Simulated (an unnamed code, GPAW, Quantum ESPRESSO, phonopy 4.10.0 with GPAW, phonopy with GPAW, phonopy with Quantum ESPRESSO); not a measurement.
# K3HSe (Pm-3m): converging finite-displacement phonons, part 3 of 3

Aim: how the phonons of K3HSe (Pm-3m) from displaced cells move with one setting.

Quantum ESPRESSO 7.5; DFT LDA, scalar-relativistic, plane waves, JTH PAW pseudopotentials (first level; the others are named where they enter).

So far, highest optical zone-centre mode (no LO-TO term) (cm⁻¹): step 5 (from forces to phonons, Quantum ESPRESSO LDA (own cell)) 211; step 10 (force constants by phonopy, shift 0.001 Å, LDA, phonopy 4.10.0 with GPAW) 210; step 13 (from forces to phonons, shift 0.005 Å, LDA, phonopy 4.10.0 with GPAW) 210; step 16 (from forces to phonons, shift 0.05 Å, LDA, phonopy 4.10.0 with GPAW) 210; step 19 (force constants by phonopy, shift 0.1 Å, LDA, phonopy 4.10.0 with GPAW) 211.

The structure was built from a prototype and need not be the compound's stable phase.

### Step 20. Side by side: Quantum ESPRESSO LDA JTH PAW 40 (own cell) and GPAW LDA 650, shift 0.1 A

Modes are paired by rank here, not by symmetry.

Worked out from the results:

| Quantity | Value |
| --- | --- |
| root-mean-square difference | 0.6 cm⁻¹ |
| largest difference | 0.86 cm⁻¹ |

Mode numbers are those of the first run; the acoustic modes at Γ are left out. Frequencies side by side, by row:

| q (reciprocal lattice) | mode | Quantum ESPRESSO LDA JTH PAW 40 (own cell) (cm⁻¹) | GPAW LDA 650, shift 0.1 A (cm⁻¹) |
| --- | --- | --- | --- |
| 0 0 0 | 1 | -259.4 | -258.9 |
| 0 0 0 | 2 | -259.4 | -258.9 |
| 0 0 0 | 3 | -259.4 | -258.9 |
| 0 0 0 | 4 | -35.43 | -35.72 |
| 0 0 0 | 5 | -35.43 | -35.72 |
| 0 0 0 | 6 | -35.43 | -35.72 |
| 0 0 0 | 10 | 101.5 | 102.3 |
| 0 0 0 | 11 | 101.5 | 102.3 |
| 0 0 0 | 12 | 101.5 | 102.3 |
| 0 0 0 | 13 | 211.3 | 210.8 |
| 0 0 0 | 14 | 211.3 | 210.8 |
| 0 0 0 | 15 | 211.3 | 210.8 |

The largest difference on the solved modes is 0.86 cm⁻¹, 0.33 % of the first level's largest frequency in size.

### Step 21. Displaced cells, shift 0.2 Å

The input, forces.py:

```python
import os
import numpy as np
from ase.io import read, write
from gpaw import GPAW, PW, FermiDirac
from glob import glob
from ase.parallel import parprint, world

def calculator(label):
    return GPAW(mode=PW(650), xc='LDA', kpts={'size': (4, 4, 4), 'gamma': True}, occupations=FermiDirac(0.01),
                convergence={'forces': 1e-4, 'density': 1e-7}, maxiter=200, txt=label + '.txt')

forces = []
for name in sorted(glob('POSCAR-*')):
    atoms = read(name, format='vasp')
    atoms.calc = calculator(name.replace('POSCAR', 'disp'))
    forces.append(atoms.get_forces())
    parprint(name, 'energy', round(atoms.get_potential_energy(), 6), 'eV  largest force', round(float(abs(forces[-1]).max()), 5), 'eV/A', flush=True)
if world.rank == 0:
    np.save('forces.npy', np.array(forces))
```

The input, POSCAR:

```
H  Se K 
 1.0000000000000000
     6.0287534000000020    0.0000000000000000    0.0000000000000000
     0.0000000000000000    6.0287534000000020    0.0000000000000000
     0.0000000000000000    0.0000000000000000    6.0287534000000020
 H   Se  K  
   1   1   3
Direct
  0.0000000000000000  0.0000000000000000  0.0000000000000000
  0.5000000000000000  0.5000000000000000  0.5000000000000000
  0.5000000000000000  0.5000000000000000  0.0000000000000000
  0.5000000000000000  0.0000000000000000  0.5000000000000000
  0.0000000000000000  0.5000000000000000  0.5000000000000000
```

The input, displace.py:

```python
import phonopy
from phonopy.interface.calculator import read_crystal_structure, write_supercells_with_displacements

cell, info = read_crystal_structure('POSCAR', interface_mode='vasp')
ph = phonopy.Phonopy(cell, supercell_matrix=[1, 1, 1], primitive_matrix='P')
ph.generate_displacements(distance=0.2)
write_supercells_with_displacements('vasp', ph.supercell, ph.supercells_with_displacements)
ph.save('phonopy_disp.yaml')
print(len(ph.supercells_with_displacements), 'displaced supercells of', len(ph.supercell), 'atoms')
```

The run is started by

```sh
python displace.py
mpirun -n 4 gpaw python forces.py
```

The program printed:

```text
POSCAR-001 energy -13.975618 eV  largest force 0.06721 eV/A
POSCAR-002 energy -13.888325 eV  largest force 0.864 eV/A
POSCAR-003 energy -13.925065 eV  largest force 0.6748 eV/A
```

The largest force components lie between 0.067 and 0.86 eV/Å.

### Step 22. Force constants by phonopy, shift 0.2 Å

The input, phonons.py:

```python
import numpy as np
import phonopy

ph = phonopy.load('phonopy_disp.yaml', produce_fc=False, is_nac=False)
f = np.load('forces.npy')
ph.forces = f - f.mean(axis=1, keepdims=True)
ph.produce_force_constants()
ph.symmetrize_force_constants()
ph.run_qpoints([[0, 0, 0]])
print('THz', np.round(ph.qpoints.frequencies[0], 3))
ph.set_irreps([0, 0, 0], degeneracy_tolerance=0.05)
ph.show_irreps()
```

The run is started by

```sh
python phonons.py
```

The program printed:

```text
THz [-7.745 -7.745 -7.745 -1.174 -1.174 -1.174 -0.     0.     0.     3.099
  3.099  3.099  6.419  6.419  6.419]

-------------------------------
  Irreducible representations
-------------------------------
q-point: [0. 0. 0.]
Point group: m-3m
Point group at q-point: m-3m

Original rotation matrices:

     1         2         3         4         5         6
 --------  --------  --------  --------  --------  --------
  1  0  0  -1  0  0   0 -1  0   0  1  0  -1  0  0   1  0  0
  0  1  0   0 -1  0   1  0  0  -1  0  0   0 -1  0   0  1  0
  0  0  1   0  0 -1   0  0  1   0  0 -1   0  0  1   0  0 -1

     7         8         9        10        11        12
 --------  --------  --------  --------  --------  --------
[...]
13        14        15        16        17        18
 --------  --------  --------  --------  --------  --------
[...]
37        38        39        40        41        42
[...]
43        44        45        46        47        48
[...]
Transformation matrix:

 1.000  0.000  0.000
 0.000  1.000  0.000
[...]
C2        sgd       C3        S6        C4        S4
[...]
C3        S6        C2        sgd       C3        S6
[...]
C4        S4        C3        S6        C4        S4
[...]
C3        S6        C2        sgd       C3        S6
 --------  --------  --------  --------  --------  --------
[...]
C2        sgd       C3        S6        C4        S4
 --------  --------  --------  --------  --------  --------
[...]
0  0 -1   0  0  1   0  0 -1   0  0  1   0  0 -1   0  0  1
  0 -1  0   0  1  0  -1  0  0   1  0  0   0  1  0   0 -1  0

Character table:

  1 (  -7.745): T1u
    ( 3,   0.0) ( 3, 180.0) ( 1,   0.0) ( 1, 180.0) ( 1, 180.0) ( 1,   0.0)
    ( 1,   0.0) ( 1, 180.0) ( 1, 180.0) ( 1,   0.0) ( 1, 180.0) ( 1,   0.0)
    ( 1, 180.0) ( 1,   0.0) ( 1, 180.0) ( 1,   0.0) ( 0,   0.0) ( 0,   0.0)
[...]
4 (  -1.174): T2u
[...]
7 (  -0.000): T1u
[...]
10 (   3.099): T1u
[...]
13 (   6.419): T1u
[...]
( 0,   0.0) ( 0,   0.0) ( 1, 180.0) ( 1,   0.0) ( 0,   0.0) ( 0,   0.0)
    ( 1, 180.0) ( 1,   0.0) ( 0,   0.0) ( 0,   0.0) ( 1,   0.0) ( 1, 180.0)
```

The highest optical mode goes from 211.3 cm⁻¹ in the first run to 214.1 cm⁻¹ in the same cell.

### Step 23. The two compared: Quantum ESPRESSO LDA JTH PAW 40 (own cell) and GPAW LDA 650, shift 0.2 A

Worked out from the results:

| Property | Result |
| --- | --- |
| root-mean-square difference | 2.57 cm⁻¹ |
| largest difference | 3.72 cm⁻¹ |

Optical modes, paired by symmetry label. Frequencies side by side, by row:

| q (reciprocal lattice) | mode | Quantum ESPRESSO LDA JTH PAW 40 (own cell) (cm⁻¹) | GPAW LDA 650, shift 0.2 A (cm⁻¹) |
| --- | --- | --- | --- |
| 0 0 0 | 1 | -259.4 | -258.4 |
| 0 0 0 | 2 | -259.4 | -258.4 |
| 0 0 0 | 3 | -259.4 | -258.4 |
| 0 0 0 | 4 | -35.43 | -39.15 |
| 0 0 0 | 5 | -35.43 | -39.15 |
| 0 0 0 | 6 | -35.43 | -39.15 |
| 0 0 0 | 10 | 101.5 | 103.4 |
| 0 0 0 | 11 | 101.5 | 103.4 |
| 0 0 0 | 12 | 101.5 | 103.4 |
| 0 0 0 | 13 | 211.3 | 214.1 |
| 0 0 0 | 14 | 211.3 | 214.1 |
| 0 0 0 | 15 | 211.3 | 214.1 |

The largest difference on the solved modes is 3.7 cm⁻¹, 1.4 % of the first level's largest frequency in size, on a mode that goes from 35i to 39i cm⁻¹.

### Step 24. The ladder

Results are set side by side.

Optical modes at the zone centre, no LO-TO term. Levels:

| level | volume (Å³/atom) | highest (cm⁻¹) | median (cm⁻¹) | lowest optical (cm⁻¹) | imaginary modes |
| --- | --- | --- | --- | --- | --- |
| Quantum ESPRESSO LDA JTH PAW 40 (own cell) | 43.82 | 211.3 | 33 | -259.4 | 6 |
| GPAW LDA 650, shift 0.02 A | 43.82 | 209.7 | 33.7 | -259.1 | 6 |
| GPAW LDA 650, shift 0.001 A | 43.82 | 209.7 | 33.7 | -259.1 | 6 |
| GPAW LDA 650, shift 0.005 A | 43.82 | 209.7 | 33.7 | -259.1 | 6 |
| GPAW LDA 650, shift 0.05 A | 43.82 | 209.9 | 33.6 | -259 | 6 |
| GPAW LDA 650, shift 0.1 A | 43.82 | 210.8 | 33.3 | -258.9 | 6 |
| GPAW LDA 650, shift 0.2 A | 43.82 | 214.1 | 32.1 | -258.4 | 6 |

The highest mode spans 209.7 to 214.1 cm⁻¹ over the rows.

### Step 25. What came out

```yaml
space_group_after_relaxation: Pm-3m
highest_and_lowest_optical_mode_quantum_espresso_lda_jth_paw_40_own_cell: 211 and -259 cm⁻¹
highest_and_lowest_optical_mode_gpaw_lda_650_shift_0p02_a: 210 and -259 cm⁻¹
highest_and_lowest_optical_mode_gpaw_lda_650_shift_0p001_a: 210 and -259 cm⁻¹
highest_and_lowest_optical_mode_gpaw_lda_650_shift_0p005_a: 210 and -259 cm⁻¹
highest_and_lowest_optical_mode_gpaw_lda_650_shift_0p05_a: 210 and -259 cm⁻¹
highest_and_lowest_optical_mode_gpaw_lda_650_shift_0p1_a: 211 and -259 cm⁻¹
highest_and_lowest_optical_mode_gpaw_lda_650_shift_0p2_a: 214 and -258 cm⁻¹
highest_optical_zone_centre_mode_no_lo_to_term_first_level: 211.3 cm⁻¹
```

What this shows: Beside shift 0.02 A, shift 0.001 A, shift 0.005 A, shift 0.05 A and shift 0.1 A hold all modes within the tolerance of 3 cm⁻¹, while shift 0.2 A moves one by 4.6 cm⁻¹. Against the plane-wave reference shift 0.02 A misses by 0.37 % of its largest frequency in size (root mean square), an offset that the series doesn't resolve (program, basis, potentials); shift 0.1 A comes nearer, at 0.23 %. With Quantum ESPRESSO LDA the optical modes of K3HSe at the zone centre run from 259i to 211 cm⁻¹, so the structure is a saddle point at this level. Without the LO-TO term the highest polar mode is the transverse one. Every level has imaginary modes at the zone centre, so this structure is a saddle point. All members share one cell. Only the limit of small shifts gives harmonic frequencies; anharmonic terms grow as the square of the shift, soonest in soft modes. Linewidths and thermal expansion are left out. The unnamed code's run uses PAW files made for PBE under another functional. The structure is a hypothetical one, built on a prototype.

[Host names and launcher messages were left out of these logs when they were recorded.]

[Logs are printed without paths, hosts, clocks, repeated set-up lines and the standing remarks that a program may print on its own settings, such as how far it seeks lower states.]

[Hosts, paths, dates, database ids (printed as entryN), source tags and the programs' standing remarks are cut or masked in the printed files.]
